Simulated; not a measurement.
# The perfect Rh wire of staggered 4-rings about a central row

Wanted: the relaxed geometry and the bands of the Rh wire of staggered 4-rings about a central row.

Calculated with an electronic-structure code; DFT PBE, plane waves, PAW; relaxation of a wire's period, in the first sound run; inputs show where later runs differ.

## 1. The starting structure

The cell holds 10 atoms: 10 Rh. Its edges and angles: a = 11.350 Å, b = 11.350 Å, c = 4.658 Å, α = 90.0°, β = 90.0°, γ = 90.0°. Vacuum lies along a and b. The structure's axis is c.

## 2. The relaxed wire

Band widths follow the bond lengths, so the wire is relaxed first. The atoms and the third cell vector are free; the box across stays fixed as vacuum. Moments are seeded so that a magnetic state can form if it lies lower. A Fermi-Dirac smearing is set since the result may be a metal. The pressure printed is a third of the stress's trace over the whole box, vacuum included; only the stress along the axis is relaxed.

Input file input.yaml:

```yaml
crystal:
  lattice:
    - [11.35, 0.0, 0.0]
    - [0.0, 11.35, 0.0]
    - [0.0, 0.0, 4.6581366317]
  atoms:
    - { symbol: Rh, position: [0.299559471, 0.499991536, 0.0], spin: 0.8 }
    - { symbol: Rh, position: [0.499991536, 0.700423601, 0.0], spin: 0.8 }
    - { symbol: Rh, position: [0.499991536, 0.299559471, 0.0], spin: 0.8 }
    - { symbol: Rh, position: [0.700423601, 0.499991536, 0.0], spin: 0.8 }
    - { symbol: Rh, position: [0.499991536, 0.499991536, 0.25], spin: 0.8 }
    - { symbol: Rh, position: [0.358264664, 0.641718408, 0.5], spin: 0.8 }
    - { symbol: Rh, position: [0.358264664, 0.358264664, 0.5], spin: 0.8 }
    - { symbol: Rh, position: [0.641718408, 0.641718408, 0.5], spin: 0.8 }
    - { symbol: Rh, position: [0.641718408, 0.358264664, 0.5], spin: 0.8 }
    - { symbol: Rh, position: [0.499991536, 0.499991536, 0.75], spin: 0.8 }
magnetization:
  spin_polarized: true
kpoints:
  mp_grid: { grid: [1, 1, 18] }
scf:
  occupations: { method: fermi_dirac, width: 0.05 }
hamiltonian:
  xc: pbe
relax:
  cell: { fix: [a, b, alpha, beta, gamma] }
  max_steps: 60
```

Launch:

```
dft run input.yaml --threads 8 --pin off --max-ram 16384MiB --backend cpu --events-out ev --progress --plain --runs-dir out
```

Numbers of over 12 decimals in the logs are rounded to 6 here.

Log:

```text
Engine: dft, x86_64-unknown-linux-gnu
Pseudopotentials: kind: paw
Pseudopotential: Rh, paw, valence charge 17, recommended cutoff 420 eV (normal), Rh.paw
Functional definition: PBE
  parameter kappa = 0.804
  parameter beta = 0.066725
  exchange = pbe_x(kappa = kappa, mu = beta*pi^2/3)
  correlation = pbe_c(beta = beta)
Crystal: 10 atoms, lattice volume = 600.073 Å³
Basis set: ecut = 420 eV, 11723 PW (Γ), exchange–correlation on 160×160×64 points (8 copies of the dense FFT grid, shifted against one another)
Bands: 107, of which v1, the nominal top of the filled ones, is band 85 counted from 1 (84 counted from 0)
Symmetry: 16 space group operations
Space group: P4/mmm (ITA 123), of the structure as read, at distance tolerance 8.4e-5 Å
Magnetic group: BNS 123.339 (UNI 999), of the structure as read, at distance tolerance 8.4e-5 Å
k-points: 10 of 18
Non-local potential: Rh, projectors of the file, l = 0: 3, l = 1: 2, l = 2: 2, l = 3: 1
PAW form: soft (Blöchl's): semilocal exchange-correlation on the pseudo side does not see the compensation charge
PAW one-centre angular grid: Rh, 590 points (default); XC on 64 Gauss nodes
Initial density: superposition of atomic densities (neutral atoms: chi_scale 0, normalization atom)
Starting moments: Σ|m| = 8 μB on 10 of 10 sites
Initial wavefunctions: pseudopotential atomic-orbital guess
Functional: x = pbe(κ = 0.804, μ = 0.219515), c = pbe(β = 0.066725)
SCF iter   1: F=—  HF=-64015.673497 eV  |F-HF|=—  |Δ(HF+E_count)|=         —  Δρ=2.21e-2 (↑2.06e-2 ↓2.21e-2)  dr2=1.53e1  dr2_m=1.61e-1  M=7.359 μB ∫|m|=7.371 μB  β_m=0.30  ethr=3.10e-3  ⟨swp⟩=7.9  Hψ=8542  notcnv=0  defer=14
Mixer restart at iter 1: flushing history
preconditioner: auto → LDOS  [metal: Δε(μ)=0.000 eV  Ē_g=5.081 eV  σ=0.050 eV  W_gap=0.00  n_scr=118 (ndim 8)  ℏωp=14.4 eV  f_vac=0.611  D(μ)=41.41/eV (n_scr^D=460)]
spin=Collinear: LDOS preconditioning applied to the charge; magnetization (m = ρ↑ − ρ↓) channel mixes plain (no charge-response kernel on spin).
SCF iter   2: F=—  HF=-64011.166866 eV  |F-HF|=—  |Δ(HF+E_count)|=    4.51e0  Δρ=1.25e-2 (↑1.04e-2 ↓1.25e-2)  dr2=3.36e0  dr2_m=1.02e-1  M=7.557 μB ∫|m|=7.579 μB  β_m=0.41  ethr=3.10e-3  ⟨swp⟩=2.0  Hψ=3680  notcnv=0  defer=140
SCF iter   3: F=—  HF=-64010.333084 eV  |F-HF|=—  |Δ(HF+E_count)|=   8.34e-1  Δρ=5.29e-3 (↑4.57e-3 ↓5.29e-3)  dr2=2.83e-1  dr2_m=4.81e-2  M=7.752 μB ∫|m|=7.817 μB  β_m=0.61  ethr=1.98e-3  ⟨swp⟩=2.0  Hψ=3333  notcnv=0  defer=140
SCF iter   4: F=—  HF=-64010.628903 eV  |F-HF|=—  |Δ(HF+E_count)|=         —  Δρ=1.05e-2 (↑9.95e-3 ↓1.05e-2)  dr2=1.08e-1  dr2_m=4.94e-1  M=10.523 μB ∫|m|=10.641 μB  β_m=1.00  ethr=1.67e-4  ⟨swp⟩=2.3  Hψ=3594  notcnv=0  defer=142  κ⁻¹=4.1e-3(r=2)
SCF iter   5: F=—  HF=-64010.529182 eV  |F-HF|=—  |Δ(HF+E_count)|=   9.97e-2  Δρ=1.20e-3 (↑1.20e-3 ↓1.15e-3)  dr2=6.33e-3  dr2_m=5.58e-3  M=10.723 μB ∫|m|=10.922 μB  β_m=0.61  ethr=2.94e-5  ⟨swp⟩=2.1  Hψ=4149  notcnv=0  defer=144
SCF iter   6: F=—  HF=-64010.532669 eV  |F-HF|=—  |Δ(HF+E_count)|=   3.49e-3  Δρ=1.26e-3 (↑1.26e-3 ↓1.18e-3)  dr2=1.48e-3  dr2_m=7.38e-3  M=10.960 μB ∫|m|=11.173 μB  β_m=0.80  ethr=3.73e-6  ⟨swp⟩=2.1  Hψ=3479  notcnv=0  defer=141
SCF iter   7: F=—  HF=-64010.534803 eV  |F-HF|=—  |Δ(HF+E_count)|=   2.13e-3  Δρ=9.26e-4 (↑9.26e-4 ↓9.03e-4)  dr2=1.07e-3  dr2_m=4.01e-3  M=11.118 μB ∫|m|=11.343 μB  β_m=0.43  ethr=8.72e-7  ⟨swp⟩=2.0  Hψ=3101  notcnv=0  defer=141
SCF iter   8: F=—  HF=-64010.535322 eV  |F-HF|=—  |Δ(HF+E_count)|=   5.19e-4  Δρ=3.42e-4 (↑3.35e-4 ↓3.42e-4)  dr2=2.84e-4  dr2_m=5.03e-4  M=11.193 μB ∫|m|=11.427 μB  β_m=0.63  ethr=6.27e-7  ⟨swp⟩=2.0  Hψ=3680  notcnv=0  defer=141
SCF iter   9: F=—  HF=-64010.535728 eV  |F-HF|=—  |Δ(HF+E_count)|=   4.06e-4  Δρ=7.44e-5 (↑6.99e-5 ↓7.44e-5)  dr2=1.88e-5  dr2_m=2.13e-5  M=11.332 μB ∫|m|=11.578 μB  β_m=0.75  ethr=1.67e-7  ⟨swp⟩=3.0  Hψ=4366  notcnv=0  defer=141
SCF iter  10: F=—  HF=-64010.535571 eV  |F-HF|=—  |Δ(HF+E_count)|=   1.56e-4  Δρ=5.06e-5 (↑4.10e-5 ↓5.06e-5)  dr2=7.44e-6  dr2_m=8.73e-6  M=11.333 μB ∫|m|=11.578 μB  β_m=0.78  ethr=1.11e-8  ⟨swp⟩=2.9  Hψ=3882  notcnv=0  defer=141
SCF iter  11: F=—  HF=-64010.535573 eV  |F-HF|=—  |Δ(HF+E_count)|=   1.65e-6  Δρ=1.08e-5 (↑1.08e-5 ↓9.98e-6)  dr2=2.94e-7  dr2_m=4.60e-7  M=11.340 μB ∫|m|=11.585 μB  β_m=0.80  ethr=4.38e-9  ⟨swp⟩=2.1  Hψ=3602  notcnv=0  defer=141
SCF iter  12: F=—  HF=-64010.535573 eV  |F-HF|=—  |Δ(HF+E_count)|=   1.28e-7  Δρ=2.56e-6 (↑2.56e-6 ↓1.83e-6)  dr2=3.98e-8  dr2_m=1.67e-8  M=11.342 μB ∫|m|=11.589 μB  β_m=0.85  ethr=1.73e-10  ⟨swp⟩=3.0  Hψ=4477  notcnv=0  defer=141
SCF iter  13: F=-64010.535573 eV  HF=-64010.535573 eV  |F-HF|=3.65e-9  |Δ(HF+E_count)|=   1.99e-8  Δρ=1.17e-6 (↑5.82e-7 ↓1.17e-6)  dr2=7.21e-9  dr2_m=2.37e-9  M=11.343 μB ∫|m|=11.589 μB  ethr=2.34e-11  ⟨swp⟩=2.3  Hψ=7626  notcnv=0
SCF 1 converged in 13 iterations: F = -64010.535573 eV  dr2 = 7.21e-9
  greatest PAW one-centre occupation: 1.000 electrons in one spin orbital (limit 2), on the Rh atom at site 9 (counted from 0), in its partial waves of l = 0
relax step   1: F+E_penalty+E_count = -64010.53557324 eV  Δ(F+E_penalty+E_count) = +0.000e0 eV  max|allowed force component| = 3.222e-1 eV/Å  Δτ_max = 0.0000 Å  P = -0.303 GPa  Ω = 600.073 Å³  fix = [a, b, alpha, beta, gamma]  reactions: a -0.740, b -0.740 GPa  (13 SCF iters, dr2 threshold 1.00e-7 eV, accepted)
Crystal: 10 atoms, lattice volume = 609.167 Å³
Basis set: ecut = 420 eV, 11859 PW (Γ), exchange–correlation on 160×160×64 points (8 copies of the dense FFT grid, shifted against one another)
Initial density: handed on by an earlier stage of this run
Starting moments: Σ|m| = 8 μB on 10 of 10 sites; this step starts from the density that it was given
Initial wavefunctions: those handed on with the density
iter 1 solved again at ethr=1.90e-5 eV; its pass at ethr=3.10e-3 eV (dr2=3.23e-2 eV) is discarded
SCF iter   1: F=—  HF=-64010.664086 eV  |F-HF|=—  |Δ(HF+E_count)|=         —  Δρ=5.47e-3 (↑5.44e-3 ↓5.47e-3)  dr2=3.42e-2  dr2_m=1.31e-1  M=10.088 μB ∫|m|=10.357 μB  β_m=0.30  ethr=1.90e-5  ⟨swp⟩=3.0  Hψ=10046  notcnv=0
preconditioner: auto → LDOS  [metal: Δε(μ)=0.003 eV  Ē_g=4.768 eV  σ=0.050 eV  W_gap=0.01  n_scr=30 (ndim 8)  ℏωp=14.3 eV  f_vac=0.631  D(μ)=32.19/eV (n_scr^D=308)]
spin=Collinear: LDOS preconditioning applied to the charge; magnetization (m = ρ↑ − ρ↓) channel mixes plain (no charge-response kernel on spin).
[...]
Basis set: ecut = 420 eV, 12189 PW (Γ), exchange–correlation on 160×160×72 points (8 copies of the dense FFT grid, shifted against one another)
Initial wavefunctions: pseudopotential atomic-orbital guess (no wavefunctions were taken with the density)
iter 1 solved again at ethr=2.75e-6 eV; its pass at ethr=3.10e-3 eV (dr2=4.68e-3 eV) is discarded
SCF iter   1: F=—  HF=-64010.767969 eV  |F-HF|=—  |Δ(HF+E_count)|=         —  Δρ=2.14e-4 (↑2.14e-4 ↓1.79e-4)  dr2=4.59e-5  dr2_m=3.59e-6  M=4.938 μB ∫|m|=5.033 μB  β_m=0.65  ethr=2.75e-6  ⟨swp⟩=3.1  Hψ=13783  notcnv=0
preconditioner: auto → LDOS  [metal: Δε(μ)=0.020 eV  Ē_g=4.796 eV  σ=0.050 eV  W_gap=0.10  n_scr=30 (ndim 8)  ℏωp=14.1 eV  f_vac=0.639  D(μ)=25.33/eV (n_scr^D=208)]
spin=Collinear: LDOS preconditioning applied to the charge; magnetization (m = ρ↑ − ρ↓) channel mixes plain (no charge-response kernel on spin).
SCF iter   2: F=—  HF=-64010.791796 eV  |F-HF|=—  |Δ(HF+E_count)|=   2.38e-2  Δρ=7.43e-5 (↑7.43e-5 ↓6.18e-5)  dr2=4.17e-6  dr2_m=4.56e-7  M=4.940 μB ∫|m|=5.034 μB  β_m=0.55  ethr=2.70e-8  ⟨swp⟩=3.7  Hψ=4880  notcnv=0
SCF iter   3: F=—  HF=-64010.795879 eV  |F-HF|=—  |Δ(HF+E_count)|=   4.08e-3  Δρ=3.37e-5 (↑3.37e-5 ↓2.82e-5)  dr2=1.65e-6  dr2_m=1.09e-7  M=4.939 μB ∫|m|=5.034 μB  β_m=0.77  ethr=2.45e-9  ⟨swp⟩=3.0  Hψ=4734  notcnv=0
SCF iter   4: F=—  HF=-64010.796936 eV  |F-HF|=—  |Δ(HF+E_count)|=   1.06e-3  Δρ=2.97e-6 (↑2.03e-6 ↓2.97e-6)  dr2=2.80e-7  dr2_m=1.21e-8  M=4.938 μB ∫|m|=5.033 μB  β_m=0.84  ethr=9.70e-10  ⟨swp⟩=3.5  Hψ=4391  notcnv=0
SCF iter   5: F=—  HF=-64010.796940 eV  |F-HF|=—  |Δ(HF+E_count)|=   4.28e-6  Δρ=1.81e-6 (↑1.44e-6 ↓1.81e-6)  dr2=2.64e-8  dr2_m=1.06e-8  M=4.938 μB ∫|m|=5.033 μB  β_m=0.89  ethr=1.65e-10  ⟨swp⟩=3.0  Hψ=3404  notcnv=0
SCF iter   6: F=—  HF=-64010.796940 eV  |F-HF|=—  |Δ(HF+E_count)|=   5.49e-8  Δρ=1.37e-6 (↑1.37e-6 ↓1.08e-6)  dr2=1.22e-8  dr2_m=6.25e-9  M=4.938 μB ∫|m|=5.032 μB  β_m=0.92  ethr=1.55e-11  ⟨swp⟩=2.4  Hψ=3841  notcnv=0
SCF iter   7: F=—  HF=-64010.796940 eV  |F-HF|=—  |Δ(HF+E_count)|=   2.64e-9  Δρ=7.67e-7 (↑5.89e-7 ↓7.67e-7)  dr2=6.87e-9  dr2_m=1.85e-9  M=4.937 μB ∫|m|=5.032 μB  β_m=0.96  ethr=7.16e-12  ⟨swp⟩=2.1  Hψ=3680  notcnv=0
SCF iter   8: F=—  HF=-64010.797040 eV  |F-HF|=—  |Δ(HF+E_count)|=   1.00e-4  Δρ=1.60e-6 (↑1.60e-6 ↓1.27e-6)  dr2=1.19e-8  dr2_m=9.56e-9  M=4.937 μB ∫|m|=5.032 μB  β_m=0.96  ethr=4.04e-12  ⟨swp⟩=4.7  Hψ=6322  notcnv=0
SCF iter   9: F=—  HF=-64010.797040 eV  |F-HF|=—  |Δ(HF+E_count)|=   3.57e-8  Δρ=1.11e-6 (↑1.11e-6 ↓7.28e-7)  dr2=6.62e-9  dr2_m=3.88e-9  M=4.936 μB ∫|m|=5.031 μB  β_m=0.98  ethr=4.04e-12  ⟨swp⟩=2.9  Hψ=3498  notcnv=0
SCF iter  10: F=—  HF=-64010.797040 eV  |F-HF|=—  |Δ(HF+E_count)|=   1.16e-9  Δρ=5.68e-7 (↑5.68e-7 ↓4.85e-7)  dr2=1.12e-9  dr2_m=1.20e-9  M=4.936 μB ∫|m|=5.031 μB  β_m=0.99  ethr=3.89e-12  ⟨swp⟩=2.4  Hψ=3777  notcnv=0
SCF iter  11: F=—  HF=-64010.797040 eV  |F-HF|=—  |Δ(HF+E_count)|=   2.95e-9  Δρ=1.33e-7 (↑1.33e-7 ↓1.12e-7)  dr2=2.67e-10  dr2_m=3.52e-11  M=4.936 μB ∫|m|=5.030 μB  β_m=0.99  ethr=1.00e-12  ⟨swp⟩=3.0  Hψ=4325  notcnv=0
SCF iter  12: F=—  HF=-64010.797040 eV  |F-HF|=—  |Δ(HF+E_count)|=  2.26e-10  Δρ=1.48e-7 (↑1.48e-7 ↓1.31e-7)  dr2=4.12e-10  dr2_m=4.35e-11  M=4.935 μB ∫|m|=5.030 μB  β_m=0.77  ethr=1.00e-12  ⟨swp⟩=2.0  Hψ=3238  notcnv=0
SCF iter  13: F=-64010.797040 eV  HF=-64010.797040 eV  |F-HF|=1.82e-10  |Δ(HF+E_count)|=  5.24e-10  Δρ=7.28e-8 (↑7.28e-8 ↓6.36e-8)  dr2=8.43e-11  dr2_m=1.47e-11  M=4.936 μB ∫|m|=5.030 μB  ethr=1.00e-12  ⟨swp⟩=3.0  Hψ=7770  notcnv=0
SCF 10 converged in 13 iterations: F = -64010.797040 eV  dr2 = 8.43e-11
relax step  10: F+E_penalty+E_count = -64010.79704036 eV  Δ(F+E_penalty+E_count) = -4.670e-3 eV  max|allowed force component| = 4.821e-3 eV/Å  Δτ_max = 0.0000 Å  P = +0.011 GPa  Ω = 626.723 Å³  fix = [a, b, alpha, beta, gamma]  reactions: a +0.031, b +0.031 GPa  stress off target by 2.71e-2 GPa on what of the cell is left free  SCF on the basis re-selected at this cell (its energy is not comparable with the rows above)  (13 SCF iters)
basis re-selected at this cell: Δ(F+E_penalty+E_count) = -4.670e-3 eV, ΔP = +0.001 GPa vs the last step (what re-selecting the basis moved, of the pressure what is left beyond the Pulay correction that the steps carried, after the strain that the cell walked since its last selection, with what the two solves' SCF thresholds leave and, on support functions, any second-order correction that the steps lacked; it is no measure of the basis error at this ecutwfc). The dense FFT grid was sized anew with the basis: this SCF ran on 80×80×36 points, the steps before it on 80×80×32, so part of this shift can come from that change (see relax.cell in the input reference). [rest of the remark cut]
SCF converged after 13 iterations
Magnetization: 4.9355 μB (87.4678 up, 82.5322 down)
Absolute magnetization: 5.0297 μB (∫|ρ↑−ρ↓|, with the PAW one-centre terms)
Spin contamination: 0.0294 ħ² per cell (⟨S²⟩ above its minimum at these occupations)
Per-site moments (μB) at R_I (Å): [(0.466928, 1.025228), (0.466928, 1.025228), (0.466928, 1.025228), (0.466928, 1.025228), (0.266252, 1.002953), (0.468680, 1.025188), (0.468680, 1.025188), (0.468680, 1.025188), (0.468680, 1.025188), (0.266252, 1.002953)]
Free energy (F): -64010.797040 eV
Harris-Foulkes:  -64010.797040 eV  (|F-HF|=1.82e-10)
Internal energy: -64010.585935 eV  (E = F + TS)
E sigma→0 (E₀):  -64010.691488 eV
Entropy (-TS):   -0.211106 eV (-21.111 meV/atom)
Fermi energy:    1.422714 eV
--- Per-component energies (eV) ---
  E_band       = -4299.061285
  E_kinetic    = 5728.070385
  E_local      = -89880.705443  (includes V_loc(G=0)·N_el)
  E_nonlocal   = 3582.266985
  E_hartree    = 40880.855177
  E_xc         = -2198.033649
  E_vxc        = -2756.010192  (∫ρ·V_xc dr)
  E_paw        = -35884.314106  (= ΣΔE_a)
  E_vpaw       = -2734.400988  (= ΣTr[D̂ρ^β])
  E_aug_tail   = 0.008949  (compensation charges beyond the density's cutoff)
  E_ewald      = 13761.265768
  E_smearing   = -0.211106  (= −TS)
  E_closure    = -0.000000  (closes the sum)
  Σ components = -64010.797040   (vs F -64010.797040, Δ=0.00e0)
--- Forces (eV/Å), atoms counted from 1 ---
  atom   1  Rh     0.00482098     0.00000000    -0.00000000
  atom   2  Rh     0.00000000    -0.00482098    -0.00000000
  atom   3  Rh    -0.00000000     0.00482098    -0.00000000
  atom   4  Rh    -0.00482098    -0.00000000     0.00000000
  atom   5  Rh     0.00000000    -0.00000000    -0.00095362
  atom   6  Rh     0.00257521    -0.00257521    -0.00000000
  atom   7  Rh     0.00257521     0.00257521    -0.00000000
  atom   8  Rh    -0.00257521    -0.00257521     0.00000000
  atom   9  Rh    -0.00257521     0.00257521     0.00000000
  atom  10  Rh    -0.00000000    -0.00000000     0.00095362
  max |Σ_I F_I| component: 1.73e-18 eV/Å
--- Stress (GPa, compression-positive) ---
        0.030596       0.000000      -0.000000
        0.000000       0.030596       0.000000
       -0.000000       0.000000      -0.027099
  P = ⅓ Tr σ = 0.0114 GPa (0.114 kbar)
--- Relaxed structure (9 steps of the walk, 8 accepted, 1 SCFs on fresh bases) ---
  F+E_penalty+E_count = -64010.79704036 eV   max|allowed force component| = 4.821e-3 eV/Å   (the final SCF, on the basis selected at the relaxed cell)
  cell:  # Å, volume = 626.7227 Å³
    - [11.35, 0.0, 0.0]
    - [0.0, 11.35, 0.0]
    - [0.0, 0.0, 4.865009]
  atoms:
    - { symbol: Rh, position: [0.309052, 0.499992, 0] }
    - { symbol: Rh, position: [0.499992, 0.690931, 0] }
    - { symbol: Rh, position: [0.499992, 0.309052, 0] }
    - { symbol: Rh, position: [0.690931, 0.499992, 0] }
    - { symbol: Rh, position: [0.499992, 0.499992, 0.250113] }
    - { symbol: Rh, position: [0.364945, 0.635038, 0.5] }
    - { symbol: Rh, position: [0.364945, 0.364945, 0.5] }
    - { symbol: Rh, position: [0.635038, 0.635038, 0.5] }
    - { symbol: Rh, position: [0.635038, 0.364945, 0.5] }
    - { symbol: Rh, position: [0.499992, 0.499992, 0.749887] }
```

Run time: 2.3 min. Hardware: 8 threads of Intel Xeon Platinum 8488C (Sapphire Rapids), shared host; peak memory 3.1 GiB.

Step by step:

| step | energy less that of the first step (eV) | largest force component (eV/Å) | pressure (GPa) | volume (Å³) |
| --- | --- | --- | --- | --- |
| 1 | 0.0000 | 0.3222 | -0.30 | 600.07 |
| 2 | -0.1471 | 0.2006 | 0.03 | 609.17 |
| 3 | -0.1457 | 0.5448 | 0.78 | 638.48 |
| 4 | -0.2485 | 0.0815 | -0.10 | 625.15 |
| 5 | -0.2535 | 0.0885 | -0.17 | 627.04 |
| 6 | -0.2070 | 0.3975 | 0.71 | 631.14 |
| 7 | -0.2548 | 0.0687 | 0.12 | 627.76 |
| 8 | -0.2567 | 0.0124 | -0.01 | 626.97 |
| 9 | -0.2568 | 0.0039 | 0.01 | 626.72 |
| 10* | -0.2615 | 0.0048 | 0.01 | 626.72 |

Relaxation steps marked * repeat the geometry before them on a plane-wave basis chosen anew for their cell, so energy and pressure can jump there. Relaxation step 6 was tried and not accepted.

The run keeps the 16 symmetry operations that it works with, so distortions that break them were not tested.

| cell as run | before | after | change |
| --- | --- | --- | --- |
| c (Å) | 4.658 | 4.865 | +4.4 % |

The atoms that moved most (Å, along periodic axes as changes of fractional coordinates times the final cell, across vacuum about the mean position):

| atom | dx | dy | dz | length |
| --- | --- | --- | --- | --- |
| Rh1 | 0.108 | 0.000 | 0.000 | 0.108 |
| Rh3 | 0.000 | 0.108 | 0.000 | 0.108 |
| Rh2 | 0.000 | -0.108 | 0.000 | 0.108 |
| Rh4 | -0.108 | 0.000 | 0.000 | 0.108 |
| Rh6 | 0.076 | -0.076 | 0.000 | 0.107 |
| Rh9 | -0.076 | 0.076 | 0.000 | 0.107 |
| Rh7 | 0.076 | 0.076 | 0.000 | 0.107 |
| Rh8 | -0.076 | -0.076 | 0.000 | 0.107 |

Numbers from this step:

* energy at zero smearing: -64010.6915 eV
* total moment: 4.936 μB
* absolute moment: 5.030 μB
* cell length along the wire: 4.865 Å

Site moment by atom:

| atom | site moment (μB) |
| --- | --- |
| Rh1 | 0.467 |
| Rh2 | 0.467 |
| Rh3 | 0.467 |
| Rh4 | 0.467 |
| Rh5 | 0.266 |
| Rh6 | 0.469 |
| Rh7 | 0.469 |
| Rh8 | 0.469 |
| Rh9 | 0.469 |
| Rh10 | 0.266 |

The cell's length comes to 4.865 Å with an absolute moment of 5.03 μB a cell.

[end of part 1 of 4]

[Logs are printed without paths, hosts, clocks, repeated set-up lines and the standing remarks that a program may print on its own settings, such as how far it seeks lower states.]

[Hosts, paths, dates, database ids (printed as entryN), source tags and the programs' standing remarks are cut or masked in the printed files.]
